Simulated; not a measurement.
# AlCuTeSe: complex band structure

Aim: relax a made-up compound, AlCuTeSe, and see how good a tunnel barrier it would be. It is built by putting Se for part of the Te in the AlCuTe2 structure of space group I-42d, with the volume rescaled by atomic radii. The parent structure comes from the Materials Project.

Calculated with an electronic-structure code; PBEsol DFT, plane waves, PAW files, in the first sound run; inputs show where later runs differ.

This is a report of a sequence of runs, with most program output left out.

The structure was built from a prototype and need not be the compound's stable phase.

### Step 1. Set-up

Symmetry: I2_12_12_1, No. 24, orthorhombic system. Conventional cell: a = 5.911 Å, b = 5.911 Å, c = 11.766 Å, α = 90.00°, β = 90.00°, γ = 90.00°. Nearest to Al lie 2 Se at 2.58 Å and 2 Te at 2.58 Å. Cu has 2 Te at 2.53 Å and 2 Se at 2.53 Å nearest. Nearest to Te lie 2 Cu at 2.53 Å and 2 Al at 2.58 Å. Nearest to Se lie 2 Cu at 2.53 Å and 2 Al at 2.58 Å. It derives from AlCuTe2. Se for part of the Te in the AlCuTe2 structure of space group I-42d. Farther neighbours and most contacts between anions are not listed.

### Step 2. Cell and atoms at rest

The substituted atoms don't fit the parent's cell, so cell and atoms relax together. A small smearing keeps the run stable in case the gap closes on the way.

input.yaml

```yaml
crystal:
  lattice:
    - [-2.9555865235, 2.9555865235, 5.8830875856]
    - [2.9555865235, -2.9555865235, 5.8830875856]
    - [2.9555865235, 2.9555865235, -5.8830875856]
  atoms:
    - { symbol: Al, position: [0.5, 0.5, 0.0] }
    - { symbol: Al, position: [0.25, 0.75, 0.5] }
    - { symbol: Cu, position: [0.0, 0.0, 0.0] }
    - { symbol: Cu, position: [0.75, 0.25, 0.5] }
    - { symbol: Te, position: [0.11664375, 0.125, 0.49164375] }
    - { symbol: Se, position: [0.875, 0.36664375, 0.99164375] }
    - { symbol: Se, position: [0.375, 0.88335625, 0.00835625] }
    - { symbol: Te, position: [0.63335625, 0.625, 0.50835625] }
kpoints:
  mp_grid: { grid: [6, 6, 6] }
scf:
  occupations: { method: gaussian, width: 0.03 }
hamiltonian:
  xc: pbesol
output:
  forces: true
  stress: true
relax:
  f_tol: 0.02
  max_steps: 60
  cell: {}
```

Run with:

```sh
dft run input.yaml --threads 2 --pin off --max-ram 4096MiB --backend cpu --events-out ev --progress --plain --runs-dir out
```

Run time: 2.6 min. Hardware: 2 threads of Arm Neoverse V2, shared host; peak memory 0.83 GiB; 5.1 min of CPU time.

Relaxation path:

| step | energy less that of the first step (eV) | largest force component (eV/Å) | pressure (GPa) | volume (Å³) |
| --- | --- | --- | --- | --- |
| 1 | 0.0000 | 1.2605 | -3.26 | 205.57 |
| 2 | -0.3577 | 0.5808 | 0.04 | 192.32 |
| 3 | -0.3996 | 0.1447 | -0.08 | 192.35 |
| 4 | -0.4060 | 0.0455 | -0.16 | 192.36 |
| 5 | -0.4070 | 0.0061 | 0.05 | 191.68 |
| 6 | -0.4070 | 0.0007 | 0.00 | 191.81 |
| 7* | -0.4041 | 0.0009 | 0.00 | 191.81 |

Relaxation steps marked * repeat the geometry before them on a plane-wave basis chosen anew for their cell, so energy and pressure can jump there.

The run keeps the 4 symmetry operations that it works with, so distortions that break them were not tested.

| conventional cell, symmetrised | before | after | change |
| --- | --- | --- | --- |
| a (Å) | 5.911 | 5.776 | -2.3 % |
| b (Å) | 5.911 | 5.794 | -2.0 % |
| c (Å) | 11.766 | 11.464 | -2.6 % |
| volume (Å³/atom) | 25.70 | 23.98 | -6.7 % |

The atoms that moved most (Å, as changes of fractional coordinates times the final cell):

| atom | dx | dy | dz | length |
| --- | --- | --- | --- | --- |
| Cu4 | 0.000 | 0.000 | -0.138 | 0.138 |
| Cu3 | 0.000 | 0.000 | 0.138 | 0.138 |
| Al1 | 0.000 | 0.000 | 0.103 | 0.103 |
| Al2 | 0.000 | 0.000 | -0.103 | 0.103 |
| Se6 | 0.044 | 0.000 | 0.000 | 0.044 |
| Se7 | -0.044 | 0.000 | 0.000 | 0.044 |
| Te5 | 0.000 | -0.030 | 0.000 | 0.030 |
| Te8 | 0.000 | 0.030 | 0.000 | 0.030 |

The relaxed structure:

```cif
data_structure
_symmetry_space_group_name_H-M 'P 1'
_symmetry_Int_Tables_number 1
_cell_length_a 7.0420
_cell_length_b 7.0420
_cell_length_c 7.0420
_cell_angle_alpha 131.580
_cell_angle_beta 131.419
_cell_angle_gamma 71.021
_cell_volume 191.81
loop_
_atom_site_label
_atom_site_type_symbol
_atom_site_fract_x
_atom_site_fract_y
_atom_site_fract_z
_atom_site_occupancy
Al1 Al 0.50898 0.50898 0.00000 1
Al2 Al 0.24102 0.74102 0.50000 1
Cu3 Cu 0.01206 0.01206 0.00000 1
Cu4 Cu 0.73794 0.23794 0.50000 1
Te5 Te 0.11140 0.12500 0.48640 1
Se6 Se 0.87500 0.37429 0.99929 1
Se7 Se 0.37500 0.87571 0.00071 1
Te8 Te 0.63860 0.62500 0.51360 1
```

Numbers from this step:

```
free energy  : -38881.4361 eV
Fermi energy : 8.429 eV
pressure     : 0.001234 GPa
```

The largest force component on a free atom ends at 8.6e-4 eV/Å.

### Step 3. The bulk crystal and its band edges

The energy window and the wavevectors of the next steps follow from the band edges, so these are searched first, off the mesh as well.

input.yaml

```yaml
crystal:
  lattice:
    - [-2.8878213223, 2.8968038478, 5.7322407229]
    - [2.8878213223, -2.8968038478, 5.7322407229]
    - [2.8878213223, 2.8968038478, -5.7322407229]
  atoms:
    - { symbol: Al, position: [0.5089836627, 0.5089836627, 0.0] }
    - { symbol: Al, position: [0.2410163373, 0.7410163373, 0.5] }
    - { symbol: Cu, position: [0.0120583554, 0.0120583554, 0.0] }
    - { symbol: Cu, position: [0.7379416446, 0.2379416446, 0.5] }
    - { symbol: Te, position: [0.1114027403, 0.125, 0.4864027403] }
    - { symbol: Se, position: [0.875, 0.3742854139, 0.9992854139] }
    - { symbol: Se, position: [0.375, 0.8757145861, 0.0007145861] }
    - { symbol: Te, position: [0.6385972597, 0.625, 0.5135972597] }
kpoints:
  mp_grid: { grid: [6, 6, 6] }
  band_path: { path: [VBM, CBM], npoints: 30 }
scf:
  occupations: { method: fixed }
hamiltonian:
  xc: pbesol
output:
  eigenvalues: true
  write_potential: true
  write_density: true
  volumetric_format: npy
  elf: true
```

It took 72 s on 2 threads; peak memory 0.82 GiB; 2.4 min of CPU time.

This step gave:

- Fermi energy: 8.075 eV
- gap on the k-mesh: 0.7092 eV
- gap on path: 0.7092 eV, by band count; negative where bands overlap
- direct gap on path: 0.7092 eV
- edge places on path: 0, 0 1/A along the path

Levels at VBM (eV): -6.53, -5.63, -5.03, -4.35, -4.25, -4.08, -3.92, -3.48, -3.38, -3.05, -2.93, -2.85, -2.14, -2.13, -2.05, -1.78, -1.77, -1.67, -1.65, -0.08, -0.02, 0.00, 0.71, 1.93, 2.20, 3.63, 3.72, 3.97, 4.23, 4.52, 4.84, 4.85, 5.86.

ELF in the ac plane of the conventional cell at fractional y = 0.000, with atoms of Te and Se within 0.2 Å of it. It is the smooth field of the valence electrons, not physical close to the nuclei.

Ten even steps from '0' (0.01) to '9' (0.78), each cell a mean:
```
6996479841000002
4799999631111112
2367775334565432
2112222258876765
4100001378643467
6200001476400157
6200001477410257
3100001378755676
2234432247877653
2478987423444322
5899899731000112
7994279841000002
7995489841000002
5899998521111112
3467764223455553
3222221236777787
5200001367533578
6200001476200257
6200001476300367
5100001257655688
3234432235677775
3688986322334432
6898899631100012
7984379841000002
```
Columns run along a (5.8 Å), rows up along c (11.5 Å), edges of the conventional cell, whose origin can differ from the input's. Atoms in or near the plane, at fractional coordinates: Te at (0.76, 0.75), Se at (0.25, 0.00), Se at (0.25, 0.50), Te at (0.74, 0.25).

Electrostatic potential energy in the ac plane of the conventional cell at fractional y = 0.000, with atoms of Te and Se within 0.2 Å of it. With pseudopotentials it is smooth inside the atoms' cores, unlike the true potential.

Ten even steps from '0' (-11 eV) to '9' (16 eV), each cell a mean:
```
7402301678888888
7631025777788888
7777677777777777
7888887776543467
7888888775135215
7888888762299923
7888888773189814
7888887776211136
8888777777665677
7765556777777888
7510003677888888
7303410678888888
7302301678888887
7631025788888877
7776677777777777
7778888876533567
7788888863144136
7888888750799705
7888888861599515
7788888874111146
7777888877655677
7765567788887777
7510004788888877
7303410678888888
```
Columns run along a (5.8 Å; values clipped at the 3rd and 97th percentile), rows up along c (11.5 Å), edges of the conventional cell, whose origin can differ from the input's. Atoms in or near the plane, at fractional coordinates: Te at (0.76, 0.75), Se at (0.25, 0.00), Se at (0.25, 0.50), Te at (0.74, 0.25).

Valence density in the ac plane of the conventional cell at fractional y = 0.000, with atoms of Te and Se within 0.2 Å of it. It is the smooth field of the valence electrons, not physical close to the nuclei.

Ten steps, logarithmic in the rise over the least value, from '_' (0 e/Å³) to '@' (28 e/Å³), each cell a mean:
```
..::==%%%%**::..________________
__..::----::....________________
____........____________________
__________________......::....__
__________________..::==++==::..
________________..::==##%%##==::
________________..::==####**--..
__________________..::--==--::..
____________________..........__
__............__________________
__..--++++--::..________________
..::++@@@@##--..________________
..::==%%%%**--..________________
__..::----::....________________
____........____________________
__________________....::::....__
________________..::--++++--::..
________________..--**%%%%**--..
________________..::++####++::..
________________....::----::....
____________________..........__
__............__________________
__..--++++--::..________________
..::++@@@@##--..________________
```
Columns run along a (5.8 Å), rows up along c (11.5 Å), edges of the conventional cell, whose origin can differ from the input's. Atoms in or near the plane, at fractional coordinates: Te at (0.76, 0.75), Se at (0.25, 0.00), Se at (0.25, 0.50), Te at (0.74, 0.25).

The searched edges give 0.709 eV, as on the mesh.

### Step 4. Complex bands

This step: PBEsol DFT, plane waves, PAW files; complex bands by layer matching along the plane's normal.

The same crystal is laid in a cell whose first two vectors span the (001) plane (indices of the standard conventional cell, whose axes can be ordered otherwise than in the bulk input). At fixed energy and wavevector in the plane the solver finds all kz, real and complex. A few wavevectors are listed, (0, 0) and (0.5, 0) in units of the plane's reciprocal vectors; the slowest state needn't be among them.

input.yaml

```yaml
crystal:
  lattice:
    - [5.775642645, 0.0, 0.0]
    - [0.0, 5.793607696, 0.0]
    - [2.887821322, 2.896803848, 5.732240723]
  atoms:
    - { symbol: Al, position: [0.4910163373, 0.4910163373, 0.0179673254] }
    - { symbol: Al, position: [0.2589836627, 0.7589836627, 0.4820326746] }
    - { symbol: Cu, position: [0.9879416446, 0.9879416446, 0.0241167108] }
    - { symbol: Cu, position: [0.7620583554, 0.2620583554, 0.4758832892] }
    - { symbol: Te, position: [0.375, 0.3614027403, 0.75] }
    - { symbol: Se, position: [0.1242854139, 0.625, 0.25] }
    - { symbol: Se, position: [0.6257145861, 0.125, 0.25] }
    - { symbol: Te, position: [0.875, 0.8885972597, 0.75] }
kpoints:
  mp_grid: { grid: [6, 6, 6] }
scf:
  occupations: { method: fixed }
hamiltonian:
  xc: pbesol
output:
  eigenvalues: true
  transmission:
    leads: [[0, 0]]
    kpoints: [[0.0, 0.0], [0.5, 0.0]]
    e_range: [-1.0, 1.71]
    de: 0.05
```

It took 82 s on 2 threads; peak memory 1.2 GiB.

This step gave:

```
level to which the leads are filled                       : 0.3546 eV from the Fermi level
decay constant at the filling level, zone centre          : 0.07043 Å⁻¹
decay constant at the filling level, slowest listed point : 0.0704 Å⁻¹
```

K parallel (0, 0); values up to 1.5 1/Å, a degenerate pair printed once or twice; energies at which all values exceed this have no row. The Im kz of the slowest decaying states by energy, zero at the highest filled level on the SCF mesh:

| energy (eV) | decay 1 (Å⁻¹) | decay 2 (Å⁻¹) | decay 3 (Å⁻¹) | decay 4 (Å⁻¹) |
| --- | --- | --- | --- | --- |
| -1.000 | 0.0569 | 0.187 | 0.343 | 0.361 |
| -0.800 | 0.173 | 0.343 | 0.360 | 0.366 |
| -0.600 | 0.115 | 0.342 | 0.361 | 0.905 |
| -0.400 | 0.169 | 0.338 | 0.357 | 0.858 |
| -0.200 | 0.202 | 0.332 | 0.352 | 0.806 |
| 0.000 | 0.00249 | 0.0211 | 0.109 | 0.213 |
| 0.200 | 0.0649 | 0.165 | 0.192 | 0.215 |
| 0.400 | 0.0696 | 0.209 | 0.221 | 0.238 |
| 0.600 | 0.0503 | 0.198 | 0.258 | 0.269 |
| 0.800 | 0.182 | 0.255 | 0.284 | 0.292 |
| 1.000 | 0.159 | 0.227 | 0.270 | 0.281 |
| 1.200 | 0.126 | 0.192 | 0.245 | 0.262 |
| 1.400 | 0.0725 | 0.146 | 0.215 | 0.237 |
| 1.600 | 0.0690 | 0.177 | 0.207 | 0.216 |

K parallel (0, 0). The Re kz of states that move upwards by energy, zero at the highest filled level on the SCF mesh:

| energy (eV) | channel 1 (Å⁻¹) | channel 2 (Å⁻¹) | channel 3 (Å⁻¹) |
| --- | --- | --- | --- |
| -1.00 | -0.363 | - | - |
| -0.90 | -0.489 | -0.311 | - |
| -0.80 | -0.430 | -0.267 | - |
| -0.70 | -0.382 | -0.231 | - |
| -0.65 | -0.359 | -0.214 | - |
| -0.55 | -0.313 | -0.182 | - |
| -0.45 | -0.328 | -0.268 | -0.153 |
| -0.35 | -0.267 | -0.221 | -0.126 |
| -0.25 | -0.214 | -0.169 | -0.0981 |
| -0.15 | -0.159 | -0.105 | -0.0691 |
| -0.05 | -0.0887 | -0.0324 | - |
| 0.00 | - | - | - |
| 0.10 | - | - | - |
| 0.20 | - | - | - |
| 0.30 | - | - | - |
| 0.40 | - | - | - |
| 0.50 | - | - | - |
| 0.60 | - | - | - |
| 0.70 | - | - | - |
| 0.75 | 0.0346 | - | - |
| 0.85 | 0.0688 | - | - |
| 0.95 | 0.0960 | - | - |
| 1.05 | 0.122 | - | - |
| 1.15 | 0.148 | - | - |
| 1.25 | 0.175 | - | - |
| 1.35 | 0.204 | - | - |
| 1.40 | 0.219 | - | - |
| 1.50 | -0.526 | 0.252 | - |
| 1.60 | -0.467 | 0.287 | - |
| 1.70 | -0.485 | -0.435 | 0.324 |

K parallel (0.5, 0); values up to 1.5 1/Å, a degenerate pair printed once or twice; energies at which all values exceed this have no row. Im kz of the slowest decaying states against energy, zero at the highest filled level on the SCF mesh:

| energy (eV) | decay 1 (Å⁻¹) | decay 2 (Å⁻¹) | decay 3 (Å⁻¹) | decay 4 (Å⁻¹) |
| --- | --- | --- | --- | --- |
| -1.00 | 0.223 | 1.01 | 1.05 | 1.32 |
| -0.90 | 0.132 | 0.231 | 0.968 | 1.21 |
| -0.80 | 0.0782 | 0.177 | 0.229 | 0.950 |
| -0.70 | 0.130 | 0.205 | 0.218 | 0.939 |
| -0.55 | 0.153 | 0.172 | 0.231 | 0.927 |
| -0.45 | 0.185 | 0.242 | 0.921 | 1.19 |
| -0.35 | 0.212 | 0.247 | 0.917 | 1.18 |
| -0.25 | 0.247 | 0.255 | 0.913 | 1.18 |
| -0.15 | 0.252 | 0.282 | 0.798 | 1.02 |
| -0.05 | 0.260 | 0.300 | 0.749 | 1.07 |
| 0.00 | 0.264 | 0.293 | 0.321 | 0.730 |
| 0.10 | 0.271 | 0.290 | 0.348 | 0.696 |
| 0.20 | 0.276 | 0.290 | 0.366 | 0.668 |
| 0.30 | 0.280 | 0.291 | 0.38 | 0.643 |
| 0.40 | 0.282 | 0.293 | 0.391 | 0.620 |
| 0.50 | 0.281 | 0.296 | 0.399 | 0.599 |
| 0.60 | 0.279 | 0.299 | 0.405 | 0.579 |
| 0.75 | 0.274 | 0.303 | 0.410 | 0.552 |
| 0.85 | 0.270 | 0.306 | 0.413 | 0.534 |
| 0.95 | 0.265 | 0.307 | 0.414 | 0.516 |
| 1.05 | 0.259 | 0.308 | 0.414 | 0.498 |
| 1.15 | 0.252 | 0.308 | 0.414 | 0.480 |
| 1.25 | 0.244 | 0.308 | 0.415 | 0.459 |
| 1.40 | 0.231 | 0.307 | 0.421 | 1.06 |
| 1.50 | 0.221 | 0.304 | 0.410 | 1.02 |
| 1.60 | 0.209 | 0.301 | 0.399 | 0.988 |
| 1.70 | 0.196 | 0.295 | 0.387 | 0.962 |

At the listed wavevectors the last open channel is at -0.05 eV and the next at +0.75 eV on the grid. At +0.35 eV, the grid energy nearest the filling level (the middle of the gap on the SCF mesh), the slowest state at the listed wavevectors decays with κ = 0.0704 Å⁻¹, its amplitude falling by e over 14 Å. Through 1 nm of this crystal that state's transmission falls by exp(−2 × 0.0704 Å⁻¹ × 10 Å) = 0.24.

### Step 5. Band edges at another level, cutoff 1251.72 eV

This step: PBEsol DFT, plane waves, norm-conserving files.

The edges again with norm-conserving files, at the same atoms. Against that run the cutoff is 1252 eV against 420.

input.yaml

```yaml
crystal:
  lattice:
    - [-2.8878213223, 2.8968038478, 5.7322407229]
    - [2.8878213223, -2.8968038478, 5.7322407229]
    - [2.8878213223, 2.8968038478, -5.7322407229]
  atoms:
    - { symbol: Al, position: [0.5089836627, 0.5089836627, 0.0] }
    - { symbol: Al, position: [0.2410163373, 0.7410163373, 0.5] }
    - { symbol: Cu, position: [0.0120583554, 0.0120583554, 0.0] }
    - { symbol: Cu, position: [0.7379416446, 0.2379416446, 0.5] }
    - { symbol: Te, position: [0.1114027403, 0.125, 0.4864027403] }
    - { symbol: Se, position: [0.875, 0.3742854139, 0.9992854139] }
    - { symbol: Se, position: [0.375, 0.8757145861, 0.0007145861] }
    - { symbol: Te, position: [0.6385972597, 0.625, 0.5135972597] }
kpoints:
  mp_grid: { grid: [6, 6, 6] }
  band_path: { path: [VBM, CBM], npoints: 30 }
scf:
  occupations: { method: fixed }
hamiltonian:
  xc: pbesol
  pseudopotentials: { kind: nc }
output:
  eigenvalues: true
```

It took 5.6 min on 2 threads; peak memory 2.1 GiB.

Numbers from this step:

```yaml
free_energy: -22724.5961 eV
fermi_energy: 8.404 eV
gap_on_the_k_mesh: 0.6839 eV
gap_on_path: 0.6839 eV, by band count; negative where bands overlap
direct_gap_on_path: 0.6839 eV
```

Levels at VBM (eV): -6.55, -5.65, -5.05, -4.36, -4.27, -4.10, -3.94, -3.49, -3.40, -3.05, -2.92, -2.85, -2.13, -2.12, -2.04, -1.76, -1.76, -1.67, -1.64, -0.08, -0.02, 0.00, 0.68, 1.91, 2.19, 3.62, 3.70, 3.95, 4.21, 4.51, 4.83, 4.83, 5.84.

The searched edges give 0.684 eV, as on the mesh.

Between step 3 and this run (PBEsol norm-conserving and cutoff 1251.72 eV) the value for the gap on the k-mesh moves from 0.709 eV to 0.684 eV.

### Step 6. Complex bands at another level

This step: PBEsol DFT, plane waves, norm-conserving files; complex bands by layer matching along the plane's normal.

The complex bands at that level, over its own gap, at (0, 0) and (0.5, 0).

input.yaml

```yaml
crystal:
  lattice:
    - [5.775642645, 0.0, 0.0]
    - [0.0, 5.793607696, 0.0]
    - [2.887821322, 2.896803848, 5.732240723]
  atoms:
    - { symbol: Al, position: [0.4910163373, 0.4910163373, 0.0179673254] }
    - { symbol: Al, position: [0.2589836627, 0.7589836627, 0.4820326746] }
    - { symbol: Cu, position: [0.9879416446, 0.9879416446, 0.0241167108] }
    - { symbol: Cu, position: [0.7620583554, 0.2620583554, 0.4758832892] }
    - { symbol: Te, position: [0.375, 0.3614027403, 0.75] }
    - { symbol: Se, position: [0.1242854139, 0.625, 0.25] }
    - { symbol: Se, position: [0.6257145861, 0.125, 0.25] }
    - { symbol: Te, position: [0.875, 0.8885972597, 0.75] }
kpoints:
  mp_grid: { grid: [6, 6, 6] }
scf:
  occupations: { method: fixed }
hamiltonian:
  xc: pbesol
  pseudopotentials: { kind: nc }
output:
  eigenvalues: true
  transmission:
    leads: [[0, 0]]
    kpoints: [[0.0, 0.0], [0.5, 0.0]]
    e_range: [-1.0, 1.68]
    de: 0.05
```

Run time: 0.36 s. Hardware: 2 threads; peak memory 0.24 GiB.

The input was rejected at the start.

The program's message: “Error: memory limit exceeded: the `transmission` phase of `transmission` needs 7.12 GiB against the run's memory maximum of 4.00 GiB; largest carriers: transmission 6.71 GiB, unmodelled-tail allowance …”

[end of part 1 of 2]

[Logs are printed without paths, hosts, clocks, repeated set-up lines and the standing remarks that a program may print on its own settings, such as how far it seeks lower states.]

[Hosts, paths, dates, database ids (printed as entryN), source tags and the programs' standing remarks are cut or masked in the printed files.]
